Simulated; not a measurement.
# KBiO3 (model cell, started as cubic perovskite with Bi in the octahedra): following an unstable mode, part 3 of 3

Aim: this structure of KBiO3 (model cell, started as cubic perovskite with Bi in the octahedra) is to be tested for unstable modes, and one is followed downhill.

DFT PBEsol, scalar-relativistic, plane waves, PAW; PAW set soft_1.

So far. Step 5 (Energy along the mode, all amplitudes (two of the runs …): The lowest of the steps tried is at 0.32 Å, 10.6 meV/atom below the parent; the bottom of the well need not coincide with a step. Step 7 (The new phase in its own primitive cell): The largest force component left is 0.40 meV/Å and the pressure is -0.001 GPa, within the tolerances set. The cell now holds 14.67 Å³/atom. The relaxed cell has a, b, c = 5.896, 8.333, 5.971 Å (conventional setting).

The structure was built from a prototype and need not be the compound's stable phase.

## (8) Modes of the new phase

A relaxed structure may still be a saddle point, so its zone-centre modes are computed. No field response is asked, since the mesh shows no gap.

Contents of input.yaml:

```yaml
crystal:
  lattice:
    - [-2.9481436464, 4.1664193856, 2.9857162122]
    - [2.9481436464, -4.1664193856, 2.9857162122]
    - [2.9481436464, 4.1664193856, -2.9857162122]
  atoms:
    - { symbol: K, position: [0.7463490832, 0.9963490832, 0.75] }
    - { symbol: K, position: [0.2536509168, 0.0036509168, 0.25] }
    - { symbol: Bi, position: [0.0, 0.5, 0.5] }
    - { symbol: Bi, position: [0.5, 0.5, 0.0] }
    - { symbol: O, position: [0.812234032, 0.562234032, 0.25] }
    - { symbol: O, position: [0.187765968, 0.437765968, 0.75] }
    - { symbol: O, position: [0.285055891, 0.5, 0.285055891] }
    - { symbol: O, position: [0.714944109, 0.5, 0.714944109] }
    - { symbol: O, position: [0.714944109, 0.0, 0.214944109] }
    - { symbol: O, position: [0.285055891, 0.0, 0.785055891] }
kpoints:
  mp_grid: { grid: [8, 8, 8] }
hamiltonian:
  xc: pbesol
  pseudopotentials: { kind: paw, paw: { folder: soft_1 }, xc_functional: pbe }
scf:
  occupations: { method: methfessel_paxton, width: 0.2 }
output:
  eigenvalues: true
phonons:
  method: dfpt
```

The run is started by

```
$ dft run input.yaml --threads 4 --pin off --max-ram 16384MiB --backend cpu --events-out ev --progress --plain --runs-dir out
```

Numbers of over 12 decimals in the logs are rounded to 6 here.

Log:

```text
[...]
Crystal: 10 atoms, lattice volume = 146.697 Å³
Basis set: ecut = 420 eV, 2809 PW (Γ), exchange–correlation on 80×80×80 points (8 copies of the dense FFT grid, shifted against one another)
Bands: 52, of which v1, the nominal top of the filled ones, is band 42 counted from 1 (41 counted from 0)
Symmetry: 8 space group operations
k-points: 260 of 512 (irreducible under 1 space group operation, time reversal used)
[...]
SCF iter   1: F=—  HF=-30884.842399 eV  |F-HF|=—  |Δ(HF+E_count)|=         —  Δρ=6.26e-2  dr2=6.14e0  ethr=3.10e-3  ⟨swp⟩=8.7  Hψ=62918  notcnv=0  defer=96
[...]
SCF iter  13: F=-30882.206628 eV  HF=-30882.206628 eV  |F-HF|=7.28e-12  |Δ(HF+E_count)|=  2.18e-11  S|Δr|=    0.00e0  Δρ=5.04e-8  dr2=4.19e-12  ethr=1.00e-12  ⟨swp⟩=16.9  Hψ=83009  notcnv=0
SCF 1 converged in 13 iterations: F = -30882.206628 eV  dr2 = 4.19e-12
[...]
DFPT response loops at Γ: preconditioner auto → Kerker (q_TF=auto, 2.486 Å⁻¹) (partly filled bands, converged f_vac=0.013); β = 1.00, the filter's whole step (`scf.mixing.beta` (0.50) is not read by the response loops under this deck's `scf.mixing.preconditioner`; to damp them name `kerker` or `kerker_dos`, under which they read `scf.mixing.beta`, and type it under 1.00, their step now; both keys bind the ground state too); Broyden in place of MSR1
SCF converged after 13 iterations
[...]
Free energy (F): -30882.206628 eV
[...]
Internal energy: -30882.217917 eV  (E = F + TS)
E sigma→0 (E₀):  -30882.209451 eV
Entropy (-TS):   0.011288 eV (1.129 meV/atom)
Fermi energy:    7.168195 eV
[...]
--- Band table (eV; the first three rows and the last of 260) ---
  k-point 0: bands = [... 38 lower, 6.3476, 6.4521, 7.0254, 7.1761, 7.2100, 12.3358, 12.3402, 12.5289, ... 6 higher]
  k-point 1: bands = [... 38 lower, 6.3596, 6.3932, 6.9728, 7.0901, 7.2322, 11.5119, 12.7054, 12.8900, ... 6 higher]
  k-point 2: bands = [... 38 lower, 6.3445, 6.4071, 6.8525, 6.9215, 7.3468, 10.5587, 13.3562, 13.5755, ... 6 higher]
  k-point 259: bands = [... 38 lower, 6.1883, 6.3038, 6.3583, 7.1912, 8.9004, 10.7767, 13.6531, 13.8096, ... 6 higher]
--- Phonons (Γ-DFPT): 12 representative perturbations + reference, on 260 of 512 k-points (Σ response iterations 42) ---
  k mesh reduced under 1 symmetry operation, with k and −k counted as one. Each operation leaves every solved perturbation unchanged. A smaller set is not used because it would not reduce the number of displacements times k-points to solve
  ASR residual: 1.446e-5 → 0.000e0 eV/Å²; symmetrization residual: 9.395e-6 eV/Å²
  ASR residual per site (eV/Å²): 5.76e-6 5.76e-6 1.45e-5 1.45e-5 1.42e-5 1.42e-5 6.01e-6 6.01e-6 6.01e-6 6.01e-6
  Γ frequencies (cm⁻¹): 0.00 0.00 0.00 42.62 82.74 111.91 141.17 141.34 148.44 148.78 149.39 156.10 169.32 170.21 173.77 178.09 181.53 191.41 198.94 207.34 251.03 260.89 267.59 305.57 418.11 436.64 514.30 536.02 540.09 620.62
  non-analytic LO–TO correction: not included (Born effective charges unavailable; polar crystals: no LO–TO splitting at Γ)
```

Elapsed: 13 min, on 4 threads of Arm Neoverse V2, shared host; peak memory 5.6 GiB.

This step gave:

| Item | Value |
| --- | --- |
| sum-rule residual before enforcement | 1.45e-5 eV/Å² |
| point group | mmm |
| highest optical mode at the zone centre (no LO-TO term) | 620.6 cm⁻¹ |
| lowest optical zone-centre mode | 42.62 cm⁻¹ |

Patterns of degenerate modes are one choice out of their space. The modes at Γ (shares of kinetic energy by element, %):

| mode | frequency (cm⁻¹) | symmetry | K % | Bi % | O % |
| --- | --- | --- | --- | --- | --- |
| 1 | 0.0 | acoustic | 13 | 71 | 16 |
| 2 | 0.0 | acoustic | 13 | 71 | 16 |
| 3 | 0.0 | acoustic | 13 | 71 | 16 |
| 4 | 42.6 | B1g | 0 | 0 | 100 |
| 5 | 82.7 | B2g | 6 | 0 | 94 |
| 6 | 111.9 | B3u | 19 | 0 | 81 |
| 7 | 141.2 | B2u | 77 | 20 | 3 |
| 8 | 141.3 | B3u | 45 | 25 | 31 |
| 9 | 148.4 | B3g | 100 | 0 | 0 |
| 10 | 148.8 | B1u | 55 | 29 | 16 |
| 11 | 149.4 | B2g | 94 | 0 | 6 |
| 12 | 156.1 | Ag | 47 | 0 | 53 |
| 13 | 169.3 | Au | 0 | 37 | 63 |
| 14 | 170.2 | B2u | 8 | 62 | 30 |
| 15 | 173.8 | B3u | 23 | 0 | 77 |
| 16 | 178.1 | Ag | 52 | 0 | 48 |
| 17 | 181.5 | B1u | 8 | 85 | 7 |
| 18 | 191.4 | B1u | 18 | 1 | 82 |
| 19 | 198.9 | Au | 0 | 63 | 37 |
| 20 | 207.3 | B2u | 2 | 43 | 55 |
| 21 | 251.0 | B2g | 0 | 0 | 100 |
| 22 | 260.9 | B1u | 6 | 11 | 83 |
| 23 | 267.6 | B3g | 0 | 0 | 100 |
| 24 | 305.6 | Ag | 1 | 0 | 99 |
| 25 | 418.1 | B1g | 0 | 0 | 100 |
| 26 | 436.6 | B3g | 0 | 0 | 100 |
| 27 | 514.3 | B3u | 0 | 4 | 96 |
| 28 | 536.0 | B2u | 0 | 4 | 96 |
| 29 | 540.1 | B1u | 0 | 4 | 96 |
| 30 | 620.6 | B3g | 0 | 0 | 100 |

Displacements in mode 4 (42.6 cm⁻¹), the largest set to 1:
```
K1   0.00  0.00  0.00
K2   0.00  0.00  0.00
Bi3  0.00  0.00  0.00
Bi4  0.00  0.00  0.00
O5   0.00  0.00  0.00
O6   0.00  0.00  0.00
O7   0.98  0.00  1.00
O8  -0.98  0.00 -1.00
O9  -0.98  0.00  1.00
O10  0.98  0.00 -1.00
```

Displacements in mode 25 (418.1 cm⁻¹), the largest set to 1:
```
K1   0.00  0.00  0.00
K2   0.00  0.00  0.00
Bi3  0.00  0.00  0.00
Bi4  0.00  0.00  0.00
O5   0.00  0.00  0.00
O6   0.00  0.00  0.00
O7   1.00  0.00 -0.98
O8  -1.00  0.00  0.98
O9  -1.00  0.00 -0.98
O10  1.00  0.00  0.98
```

Before it was imposed, the acoustic sum rule was missed by 1.4e-5 eV/Å². Small misses are needed for a sound result but don't prove that mesh and cutoff are converged. The lowest optical mode is real, 42.6 cm⁻¹.

## (9) Results

```
unstable mode of the parent                                                      : q = (-0.5, -0.5, -0.5), 139i cm⁻¹
depth at the lowest point sampled                                                : 10.6 meV/atom
largest atomic shift at that point                                               : 0.32 Å
space group reached (within 0.01 Å)                                              : Imma
energy gained over the parent (first relaxation, on the mesh of the frozen mode) : 13.3 meV/atom
volume per atom, phase reached                                                   : 14.7 Å³
lowest optical zone-centre mode, phase reached                                   : 42.6 cm⁻¹
highest optical mode at the zone centre (no LO-TO term), phase reached           : 621 cm⁻¹
```

Along this mode the structure falls into Imma, 13.3 meV/atom below the parent. At the parent's cell the well is 10.62 meV/atom deep on the steps tried, with its lowest point at a shift of 0.32 Å. Relaxing atoms and cell changes the gain by +2.64 meV/atom against the lowest step (energies at zero smearing). The new phase has no imaginary mode at the zone centre of its cell; other wavevectors were not checked. Of the 4 patterns followed to their end from this parent, this one ends 0.361 meV/atom above the lowest, R-3c. Another end point lies within 1 meV/atom; how such a difference moves with mesh and cutoff was not tested. Each path keeps the symmetry of its pattern, so a lower phase may lie along a pattern not tried. With no gap, or one that is small against the smearing, the frequencies hang on the k mesh and the smearing, most of all near Kohn anomalies. A semilocal functional can close a gap that the real compound would have, so the metallic treatment may be an artefact of the level. Spin-orbit coupling is left out, which can matter for the heavy elements here. The PAW files were made for PBE and serve the other functionals too. A phonon run warned that its eigensolver left some bands unconverged in a pass. The starting cell was built on a prototype and not taken from a measurement, so the phase need not exist.

[Logs are printed without paths, hosts, clocks, repeated set-up lines and the standing remarks that a program may print on its own settings, such as how far it seeks lower states.]

[Hosts, paths, dates, database ids (printed as entryN), source tags and the programs' standing remarks are cut or masked in the printed files.]
